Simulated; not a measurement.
# Simulated STM of Fe monolayer on Rh(100), started ferromagnetic, part 2 of 3

What would an STM show on Fe monolayer on Rh(100), started ferromagnetic at several biases?

Plane-wave DFT, PBE, built-in PAW (the session's first sound run).

So far, work function, upper face (eV): step 2 (relaxing the slab) 4.27.

## (3) Band densities for the images

This step: plane-wave DFT, PBE, built-in PAW; Tersoff-Hamann images.

In the Tersoff-Hamann model the current follows the density of the states between the Fermi level and the bias, at the tip's place. That density is a faint tail, so the mesh is dense, empty bands are added and converged tightly, and narrow windows give the spectrum.

Input file input.yaml:

```yaml
crystal:
  lattice:
    - [3.8, 0.0, 0.0]
    - [0.0, 3.8, 0.0]
    - [0.0, 0.0, 24.5197183099]
  atoms:
    - { symbol: Rh, position: [0.0, 0.0, 0.3466597737] }
    - { symbol: Rh, position: [0.5, 0.5, 0.3466597737] }
    - { symbol: Rh, position: [0.0, 0.5, 0.424148429] }
    - { symbol: Rh, position: [0.5, 0.0, 0.424148429] }
    - { symbol: Rh, position: [0.0, 0.0, 0.5022439049] }
    - { symbol: Rh, position: [0.5, 0.5, 0.5022439049] }
    - { symbol: Rh, position: [0.0, 0.5, 0.5824653741] }
    - { symbol: Rh, position: [0.5, 0.0, 0.5824653741] }
    - { symbol: Fe, position: [0.0, 0.0, 0.6542309276], spin: 3.0 }
    - { symbol: Fe, position: [0.5, 0.5, 0.6542309276], spin: 3.0 }
magnetization:
  spin_polarized: true
kpoints:
  mp_grid: { grid: [16, 16, 1] }
hamiltonian:
  xc: pbe
scf:
  occupations: { method: fermi_dirac, width: 0.05 }
  convergence: { dr2_threshold: 1.0e-09 }
  n_extra_bands: 22
efield:
  axis: 3
  dipole_correction: true
  ramp_position: 0.97
  ramp_width: 0.06
output:
  band_densities:
    - { e_range: [-0.05, 0] }
    - { e_range: [-0.4, 0] }
    - { e_range: [-1.2, 0] }
    - { e_range: [0, 0.05] }
    - { e_range: [0, 0.4] }
    - { e_range: [0, 1.2] }
    - { e_range: [-2.0, -1.8] }
    - { e_range: [-1.8, -1.6] }
    - { e_range: [-1.6, -1.4] }
    - { e_range: [-1.4, -1.2] }
    - { e_range: [-1.2, -1.0] }
    - { e_range: [-1.0, -0.8] }
    - { e_range: [-0.8, -0.6] }
    - { e_range: [-0.6, -0.4] }
    - { e_range: [-0.4, -0.2] }
    - { e_range: [-0.2, 0.0] }
    - { e_range: [0.0, 0.2] }
    - { e_range: [0.2, 0.4] }
    - { e_range: [0.4, 0.6] }
    - { e_range: [0.6, 0.8] }
    - { e_range: [0.8, 1.0] }
    - { e_range: [1.0, 1.2] }
    - { e_range: [1.2, 1.4] }
    - { e_range: [1.4, 1.6] }
    - { e_range: [1.6, 1.8] }
    - { e_range: [1.8, 2.0] }
  band_residual_tolerance: 0.0001
  dos: { projected: true, e_range: [-5, 4] }
  write_potential: true
  write_density: true
  volumetric_format: npy
```

Command:

```
> dft run input.yaml --threads 4 --pin off --max-ram 6144MiB --backend cpu --events-out ev --progress --plain --runs-dir out
```

Numbers of over 12 decimals in the logs are rounded to 6 here.

The log of the run:

```text
[...]
Crystal: 10 atoms, lattice volume = 354.065 Å³
Basis set: ecut = 420 eV, 6913 PW (Γ)
Bands: 106, of which v1, the nominal top of the filled ones, is band 84 counted from 1 (83 counted from 0)
Symmetry: 16 space group operations
k-points: 45 of 256
[...]
Starting moments: Σ|m| = 6 μB on 2 of 10 sites
[...]
SCF iter   1: F=—  HF=-60182.662130 eV  |F-HF|=—  |Δ(HF+E_count)|=         —  Δρ=3.55e-2 (↑3.42e-2 ↓3.55e-2)  dr2=3.81e1  dr2_m=3.70e-1  M=6.278 μB ∫|m|=6.621 μB  β_m=1.00  ethr=3.10e-3  p=0.000 e·Å  D=2.32e-6 V/Å  ΔV_dip=-0.00 eV  dr2_dipole=8.62e0  V_vac-E_F(+/−)=5.94/5.94 eV  ⟨swp⟩=7.8  Hψ=41328  notcnv=0  defer=137
[...]
SCF iter  18: F=-60179.654905 eV  HF=-60179.654905 eV  |F-HF|=3.42e-10  |Δ(HF+E_count)|=  1.24e-10  Δρ=9.64e-8 (↑8.85e-8 ↓9.64e-8)  dr2=3.23e-10  dr2_m=1.42e-12  M=6.450 μB ∫|m|=7.143 μB  ethr=1.00e-12  p=0.060 e·Å  D=3.07e-2 V/Å  ΔV_dip=-0.75 eV  dr2_dipole=5.80e-11  V_vac-E_F(+/−)=4.29/5.04 eV  ⟨swp⟩=14.7  Hψ=34362  notcnv=0
SCF 1 converged in 18 iterations: F = -60179.654905 eV  dr2 = 3.23e-10
[...]
NSCF: frozen V_eff on 7 k-points
efield: sawtooth ramp at fractional position 0.9700 (kept from the solve that this one continues, or follows in the run), width 0.0600; the density the first Hamiltonian is built on has a dipole p = 0.060 e·Å; the dipole correction subtracts the counter field D = 3.07e-2 V/Å, which shifts the + side's vacuum level by -0.75 eV against the − side's; the planar-averaged density in the ramp window peaks in size at 1.5e-5 e/Å³
SCF converged after 18 iterations
Magnetization: 6.4504 μB (87.2252 up, 80.7748 down)
Absolute magnetization: 7.1389 μB (∫|ρ↑−ρ↓|, with the PAW one-centre terms)
[...]
Per-site moments (μB) at R_I (Å): [(-0.019422, 1.108390), (-0.019422, 1.108390), (-0.031365, 1.108390), (-0.031365, 1.108390), (-0.049231, 1.108390), (-0.049231, 1.108390), (0.283299, 1.068243), (0.283299, 1.068243), (2.974543, 1.068243), (2.974543, 1.068243)]
Free energy (F): -60179.654905 eV
[...]
Internal energy: -60179.529755 eV  (E = F + TS)
E sigma→0 (E₀):  -60179.592330 eV
Entropy (-TS):   -0.125150 eV (-12.515 meV/atom)
Fermi energy:    5.301832 eV
Dipole field:    D = 0.030687 V/Å  (p = 0.060044 e·Å, saw-weighted, corrected)
Work function:   Φ+ = 4.2874 eV   Φ− = 5.0398 eV
[...]
--- Band table (eV; the first three rows and the last of 90) ---
  k-point 0 ↑: bands = [... 80 lower, 5.0633, 5.1057, 5.2283, 5.2283, 5.5228, 5.5794, 5.5904, 5.9228, ... 18 higher]
  k-point 1 ↑: bands = [... 80 lower, 5.0579, 5.1864, 5.1866, 5.2307, 5.4991, 5.5208, 5.5740, 5.8055, ... 18 higher]
  k-point 2 ↑: bands = [... 80 lower, 5.0422, 5.0753, 5.1672, 5.2198, 5.3618, 5.4166, 5.5319, 5.6431, ... 18 higher]
  k-point 44 ↓: bands = [... 80 lower, 5.4781, 5.4781, 5.6788, 5.6788, 6.0555, 6.0555, 6.2883, 6.2883, ... 18 higher]
--- Band densities, each state counted as filled ---
  window                                       electrons  max residual (eV)  cut levels
  e_range: [-0.05, 0]                0.203125 + 0.484375             2.5e-6           0
  e_range: [-0.4, 0]                 3.027344 + 4.062500             2.5e-6           0
  e_range: [-1.2, 0]                9.195312 + 10.031250             2.5e-6           0
  e_range: [0, 0.05]                 0.343750 + 0.312500             2.3e-6           0
  e_range: [0, 0.4]                  2.832031 + 3.167969             9.1e-6           0
  e_range: [0, 1.2]                  6.328125 + 9.324219             5.0e-5           0
  e_range: [-2, -1.8]                1.621094 + 1.601562             2.6e-6           0
  e_range: [-1.8, -1.6]              1.304688 + 1.394531             2.0e-6           0
  e_range: [-1.6, -1.4]              1.656250 + 1.515625             2.2e-6           0
  e_range: [-1.4, -1.2]              2.019531 + 1.433594             1.6e-6           0
  e_range: [-1.2, -1]                1.484375 + 1.085938             1.6e-6           0
  e_range: [-1, -0.8]                1.320312 + 1.269531             1.7e-6           0
  e_range: [-0.8, -0.6]              1.781250 + 1.757812             2.1e-6           0
  e_range: [-0.6, -0.4]              1.582031 + 1.855469             2.5e-6           0
  e_range: [-0.4, -0.2]              1.484375 + 2.121094             2.1e-6           0
  e_range: [-0.2, 0]                 1.542969 + 1.941406             2.5e-6           0
  e_range: [0, 0.2]                  1.375000 + 1.445312             5.7e-6           0
  e_range: [0.2, 0.4]                1.457031 + 1.722656             9.1e-6           0
  e_range: [0.4, 0.6]                1.507812 + 1.808594             5.0e-5           0
  e_range: [0.6, 0.8]                1.214844 + 1.597656             4.8e-5           0
  e_range: [0.8, 1]                  0.417969 + 1.542969             4.8e-5           0
  e_range: [1, 1.2]                  0.355469 + 1.207031             4.0e-5           0
  e_range: [1.2, 1.4]                0.359375 + 1.601562             3.4e-5           0
  e_range: [1.4, 1.6]                0.261719 + 1.078125             3.5e-5           0
  e_range: [1.6, 1.8]                0.453125 + 0.703125             3.3e-5           0
  e_range: [1.8, 2]                  0.156250 + 0.554688             2.7e-5           0
```

It took 3.8 min on 4 threads of Arm Neoverse V2, shared host; peak memory 3.5 GiB.

Reading the cycles: dr2 is the Hartree energy of the density residual (eV), the measure of convergence; HF is the Harris–Foulkes estimate of the energy, which meets the free energy F at convergence.

Numbers from this step:

```
energy at zero smearing        : -60179.5923 eV
total moment                   : 6.450 μB
work function, upper face      : 4.287 eV
work function, lower face      : 5.040 eV
dipole along the normal        : 0.06004 e·Å
decay constant at -0.05 V      : 1.110 Å⁻¹
decay constant at -0.4 V       : 1.155 Å⁻¹
decay constant at -1.2 V       : 1.169 Å⁻¹
decay constant at +0.05 V      : 1.079 Å⁻¹
decay constant at +0.4 V       : 0.9997 Å⁻¹
decay constant at +1.2 V       : 0.9990 Å⁻¹
step between the vacuum levels : -0.7524 eV
```

Tip height over the top atom over a1 and a2. Constant current at the density 4.935e-04 e/Å^3, sample bias +0.4 V.

Values in Å, 12 rows by 16 columns, each cell a mean:
```
3.003 3.003 3.003 3.003 3.000 2.997 2.994 2.991 2.991 2.992 2.995 2.998 3.001 3.003 3.003 3.003
3.003 3.003 3.004 3.003 3.002 2.999 2.997 2.995 2.994 2.995 2.998 3.000 3.002 3.003 3.004 3.003
3.001 3.002 3.002 3.003 3.003 3.002 3.001 2.999 2.999 3.000 3.001 3.002 3.003 3.003 3.002 3.002
2.997 2.998 3.000 3.002 3.003 3.003 3.003 3.002 3.002 3.003 3.003 3.003 3.003 3.001 2.999 2.998
2.992 2.994 2.996 2.999 3.002 3.003 3.004 3.003 3.003 3.003 3.004 3.003 3.001 2.998 2.995 2.993
2.990 2.991 2.994 2.998 3.001 3.003 3.003 3.003 3.002 3.003 3.003 3.002 3.000 2.996 2.993 2.990
2.990 2.992 2.995 2.998 3.001 3.003 3.003 3.003 3.003 3.003 3.003 3.002 3.000 2.997 2.993 2.991
2.994 2.996 2.998 3.000 3.002 3.004 3.004 3.003 3.003 3.003 3.004 3.003 3.002 2.999 2.997 2.995
2.999 3.000 3.001 3.002 3.003 3.003 3.002 3.001 3.001 3.002 3.003 3.003 3.003 3.002 3.001 3.000
3.002 3.003 3.003 3.003 3.002 3.001 2.999 2.997 2.997 2.998 3.000 3.002 3.003 3.003 3.003 3.003
3.003 3.003 3.004 3.003 3.001 2.998 2.995 2.993 2.992 2.993 2.997 3.000 3.002 3.003 3.004 3.003
3.003 3.003 3.003 3.002 3.000 2.997 2.993 2.990 2.990 2.991 2.994 2.998 3.001 3.003 3.003 3.003
```
Columns: a1 from 0 to 0.963; rows upwards: a2 from 0 to 0.963.

Tip height over the top atom over a1 and a2. Constant current at the density 2.647e-04 e/Å^3, sample bias -0.4 V, tip polarisation 0.4 along the up spin.

Ten even steps from '0' (2.959 Å) to '9' (3.024 Å):
```
001134567899999999876543110
011234567889999998876543211
112345667888999988876654321
333445677888888888877654433
444556677778888887777665544
555666677777777777777666655
666677777666666666677777666
777777776655544555667777777
888887766544333344566778888
998887765443222234456778889
999888765432111123456788899
999988765321100112356788999
999988764321000012346788999
999988764321000012346788999
999988765321100112356788999
999888765432111123456788899
998887765443222234456778889
888887766544333344566778888
777777776655544555667777777
666677777666666666677777666
555666677777777777777666655
444556677778888887777665544
333445677888888888877654433
112345667888999988876654321
011234567889999998876543211
001134567899999999876543110
000134567899999999876543100
```
Columns: a1 from 0 to 0.963; rows upwards: a2 from 0 to 0.963.

Tip height over the top atom over a1 and a2. Constant current at the density 3.502e-06 e/Å^3, sample bias -0.4 V.

Ten even steps from '0' (4.989 Å) to '9' (5.008 Å):
```
001123567889999998876532110
111234567789999998776543211
112234566788899888766543221
223344566778888887766544332
334445566677777777666554443
555555566666666666666555555
666666655555555555555666666
777666655544444444555666677
887776655443333334455667778
888877654432222223445677888
999887654322111122345678899
999887654321100112345678899
999987654321000012345678999
999987654321000012345678999
999887654321100112345678899
999887654322111122345678899
888877654432222223445677888
887776655443333334455667778
777666655544444444555666677
666666655555555555555666666
555555566666666666666555555
334445566677777777666554443
223344566778888887766544332
112234566788899888766543221
111234567789999998776543211
001123567889999998876532110
001123567889999998876532110
```
Columns: a1 from 0 to 0.963; rows upwards: a2 from 0 to 0.963.

Tip height over the top atom over a1 and a2. Constant current at the density 5.676e-04 e/Å^3, sample bias -1.2 V.

Values in Å, 12 rows by 16 columns, each cell a mean:
```
2.967 2.972 2.980 2.992 3.003 3.012 3.018 3.021 3.022 3.020 3.015 3.008 2.999 2.987 2.977 2.969
2.980 2.983 2.989 2.997 3.004 3.009 3.013 3.015 3.015 3.015 3.012 3.008 3.002 2.993 2.987 2.981
2.996 2.997 3.000 3.003 3.004 3.005 3.005 3.004 3.004 3.005 3.005 3.005 3.004 3.001 2.999 2.996
3.010 3.010 3.008 3.006 3.003 2.998 2.993 2.990 2.989 2.991 2.995 3.000 3.005 3.007 3.009 3.010
3.019 3.018 3.014 3.008 3.000 2.990 2.981 2.975 2.973 2.977 2.985 2.994 3.003 3.011 3.016 3.018
3.023 3.021 3.016 3.008 2.998 2.986 2.975 2.966 2.964 2.969 2.979 2.991 3.002 3.012 3.018 3.022
3.022 3.020 3.016 3.008 2.998 2.988 2.977 2.969 2.967 2.972 2.981 2.992 3.003 3.012 3.018 3.021
3.016 3.015 3.012 3.007 3.001 2.994 2.986 2.981 2.980 2.983 2.989 2.997 3.004 3.010 3.014 3.015
3.004 3.004 3.005 3.005 3.004 3.002 2.999 2.997 2.997 2.997 3.000 3.003 3.004 3.005 3.005 3.004
2.989 2.991 2.995 3.000 3.004 3.007 3.009 3.010 3.010 3.010 3.008 3.006 3.003 2.998 2.993 2.989
2.973 2.977 2.985 2.995 3.004 3.011 3.016 3.018 3.019 3.018 3.014 3.008 3.000 2.990 2.982 2.975
2.964 2.969 2.979 2.991 3.003 3.012 3.018 3.022 3.023 3.021 3.016 3.008 2.998 2.986 2.974 2.967
```
Columns: a1 from 0 to 0.963; rows upwards: a2 from 0 to 0.963.

Density over a1 and a2. Constant height 5 Å over the top atom, sample bias -0.05 V.

Ten even steps from '_' (4.41 × 1e-7 e/Å³) to '@' (4.52 × 1e-7 e/Å³):
```
____....::==++**##%%%%@@@@@@@@@@@@%%%%##**++==::....__
__....::--==++**##%%%%@@@@@@@@@@@@%%%%##**++==--::....
....::::--==++**####%%%%@@@@@@@@%%%%####**++==--::::..
::::----==++++**######%%%%%%%%%%%%######**++++==----::
========++++******####################******++++======
++++++++++****************####****************++++++++
**********************++++++++++++********************
##########******++++++============++++++******########
%%%%%%######****++++====--------====++++****######%%%%
@@%%%%%%####****++==--::::::::::::--==++****####%%%%%%
@@@@@@%%%%##**++====::::........::::====++**##%%%%@@@@
@@@@@@@@%%##**++==--::..________..::--==++**##%%@@@@@@
@@@@@@@@%%####++==--::..________..::--==++####%%@@@@@@
@@@@@@@@%%####++==--::..________..::--==++####%%@@@@@@
@@@@@@@@%%##**++==--::..________..::--==++**##%%@@@@@@
@@@@@@%%%%##**++====::::........::::====++**##%%%%@@@@
@@%%%%%%####****++==--::::::::::::--==++****####%%%%%%
%%%%%%######****++++====--------====++++****######%%%%
##########******++++++============++++++******########
**********************++++++++++++********************
++++++++++****************####****************++++++++
========++++******####################******++++======
::::----==++++**######%%%%%%%%%%%%######**++++==----::
....::::--==++**####%%%%@@@@@@@@%%%%####**++==--::::..
__....::--==++**##%%%%@@@@@@@@@@@@%%%%##**++==--::....
____....::==++**##%%%%@@@@@@@@@@@@%%%%##**++==::....__
______..::==++**##%%@@@@@@@@@@@@@@@@%%##**++==::..____
```
Columns: a1 from 0 to 0.963; rows upwards: a2 from 0 to 0.963.

Local density of states 4 A over the top atom against energy, zero at the Fermi level; values in e/(Å³ eV):

```
energy (eV)  mean over the cell  over the first top atom  over the second top atom  over Fe (atom 9)  over Rh (atom 7)
      -1.90              9.0e-6                   9.4e-6                    9.4e-6            9.4e-6            8.6e-6
      -1.70              1.0e-5                   1.0e-5                    1.0e-5            1.0e-5            1.0e-5
      -1.50              1.6e-5                   1.6e-5                    1.6e-5            1.6e-5            1.6e-5
      -1.30              1.4e-5                   1.5e-5                    1.5e-5            1.5e-5            1.3e-5
      -1.10              1.7e-5                   1.7e-5                    1.7e-5            1.7e-5            1.6e-5
      -0.90              1.7e-5                   1.7e-5                    1.7e-5            1.7e-5            1.7e-5
      -0.70              2.3e-5                   2.3e-5                    2.3e-5            2.3e-5            2.3e-5
      -0.50              4.4e-5                   4.2e-5                    4.2e-5            4.2e-5            4.6e-5
      -0.30              9.2e-5                   8.7e-5                    8.7e-5            8.7e-5            9.7e-5
      -0.10              9.0e-5                   8.6e-5                    8.6e-5            8.6e-5            9.4e-5
      -0.03              8.6e-5                   8.3e-5                    8.3e-5            8.3e-5            8.8e-5
       0.03              9.7e-5                   9.6e-5                    9.6e-5            9.6e-5            9.8e-5
       0.10              1.2e-4                   1.2e-4                    1.2e-4            1.2e-4            1.2e-4
       0.30              2.3e-4                   2.3e-4                    2.3e-4            2.3e-4            2.3e-4
       0.50              5.0e-5                   5.0e-5                    5.0e-5            5.0e-5            4.9e-5
       0.70              1.8e-4                   1.9e-4                    1.9e-4            1.9e-4            1.8e-4
       0.90              9.8e-5                   1.0e-4                    1.0e-4            1.0e-4            9.2e-5
       1.10              1.7e-4                   1.8e-4                    1.8e-4            1.8e-4            1.6e-4
       1.30              1.2e-4                   1.3e-4                    1.3e-4            1.3e-4            1.1e-4
       1.50              7.3e-5                   7.7e-5                    7.7e-5            7.7e-5            7.0e-5
       1.70              3.8e-4                   3.9e-4                    3.9e-4            3.9e-4            3.7e-4
       1.90              1.0e-4                   1.1e-4                    1.1e-4            1.1e-4            1.0e-4
```

Table of spin polarisation of the vacuum states at 4 A by energy, zero at the Fermi level:

| energy (eV) | mean over the cell | over the first top atom | over the second top atom | over Fe (atom 9) | over Rh (atom 7) |
| --- | --- | --- | --- | --- | --- |
| -1.90 | 0.581 | 0.623 | 0.622 | 0.623 | 0.536 |
| -1.70 | 0.623 | 0.630 | 0.630 | 0.630 | 0.614 |
| -1.50 | 0.704 | 0.716 | 0.716 | 0.716 | 0.692 |
| -1.30 | 0.758 | 0.774 | 0.774 | 0.774 | 0.742 |
| -1.10 | 0.809 | 0.818 | 0.818 | 0.818 | 0.800 |
| -0.90 | 0.402 | 0.420 | 0.420 | 0.420 | 0.383 |
| -0.70 | 0.319 | 0.370 | 0.369 | 0.370 | 0.269 |
| -0.50 | -0.00348 | 0.0644 | 0.0634 | 0.0644 | -0.0637 |
| -0.30 | -0.400 | -0.350 | -0.350 | -0.350 | -0.443 |
| -0.10 | -0.790 | -0.773 | -0.774 | -0.773 | -0.805 |
| -0.03 | -0.843 | -0.833 | -0.833 | -0.833 | -0.852 |
| 0.03 | -0.361 | -0.329 | -0.329 | -0.329 | -0.390 |
| 0.10 | -0.226 | -0.203 | -0.203 | -0.203 | -0.247 |
| 0.30 | -0.690 | -0.683 | -0.683 | -0.683 | -0.697 |
| 0.50 | -0.175 | -0.163 | -0.163 | -0.163 | -0.184 |
| 0.70 | -0.0495 | -0.0568 | -0.0567 | -0.0568 | -0.0410 |
| 0.90 | -0.433 | -0.458 | -0.458 | -0.458 | -0.408 |
| 1.10 | 0.321 | 0.259 | 0.260 | 0.259 | 0.388 |
| 1.30 | 0.459 | 0.406 | 0.406 | 0.406 | 0.509 |
| 1.50 | -0.420 | -0.437 | -0.437 | -0.437 | -0.405 |
| 1.70 | 0.489 | 0.490 | 0.490 | 0.490 | 0.487 |
| 1.90 | 0.214 | 0.197 | 0.197 | 0.197 | 0.232 |

States from -1.2 to 0 eV. Table of planar mean of the window's density by height over the top atom:

```csv
height over the top atom (Å),planar mean of the window's density (e/Å³)
1.50,0.0142
1.75,0.00866
2.00,0.00515
2.25,0.00301
2.50,0.00174
2.75,1.0e-3
3.00,5.7e-4
3.25,3.2e-4
3.50,1.8e-4
3.75,1.0e-4
4.00,5.7e-5
4.25,3.1e-5
4.50,1.7e-5
4.75,9.6e-6
5.00,5.3e-6
5.25,2.9e-6
5.50,1.6e-6
5.75,8.8e-7
6.00,4.9e-7
6.25,2.7e-7
6.50,1.5e-7
6.75,8.1e-8
```

Projected DOS per atom over height of the atomic layer and energy from the Fermi level. Layers: Rh2 Rh2 Rh2 Rh2 Fe2 from below.

Ten even steps from '_' (0.14 states/eV) to '@' (2.76 states/eV), each cell a mean:
```
__________
__________
__________
__________
________..
______..==
______..##
::::::::**
**##**--==
**++==--++
%%====++%%
%%====++--
**======--
%%--==++==
##--====##
**++**++@@
****##**%%
====**====
--======--
==++--++--
==**--##::
--**++**..
```
Columns: height of the atomic layer (Å) from 8.5 to 16.0 (not evenly spaced); rows upwards: energy from the Fermi level (eV) from -4.97 to 3.92.

Site moment by atom:

```
atom  site moment (μB)
 Rh1             -0.02
 Rh2             -0.02
 Rh3             -0.03
 Rh4             -0.03
 Rh5             -0.05
 Rh6             -0.05
 Rh7              0.28
 Rh8              0.28
 Fe9              2.97
Fe10              2.97
```

Spin density in the ca plane at fractional y = 0.000, with atoms of Rh and Fe within 0.2 Å of it.

Ten even steps from '0' (0.0 e/Å³) to '9' (5.3 e/Å³), each cell a mean:
```
00000000000000000000000165100000000000000000
00000000000000000000000011000000000000000000
00000000000000000000000000000000000000000000
00000000000000000000000000000000000000000000
00000000000000000000000000000000000000000000
00000000000000000000000000000000000000000000
00000000000000000000000000000000000000000000
00000000000000000000000000000000000000000000
00000000000000000000000133000000000000000000
00000000000000000000000299200000000000000000
```
Columns run along c (16.0 Å, from fractional 0.29 to 0.94 of the cell), rows up along a (3.8 Å). Atoms in or near the plane, at fractional coordinates: Rh at (0.35, 0.00), Rh at (0.42, 0.50), Rh at (0.50, 0.00), Rh at (0.58, 0.50), Fe at (0.65, 0.00).

[end of part 2 of 3]

[Logs are printed without paths, hosts, clocks, repeated set-up lines and the standing remarks that a program may print on its own settings, such as how far it seeks lower states.]

[Hosts, paths, dates, database ids (printed as entryN), source tags and the programs' standing remarks are cut or masked in the printed files.]
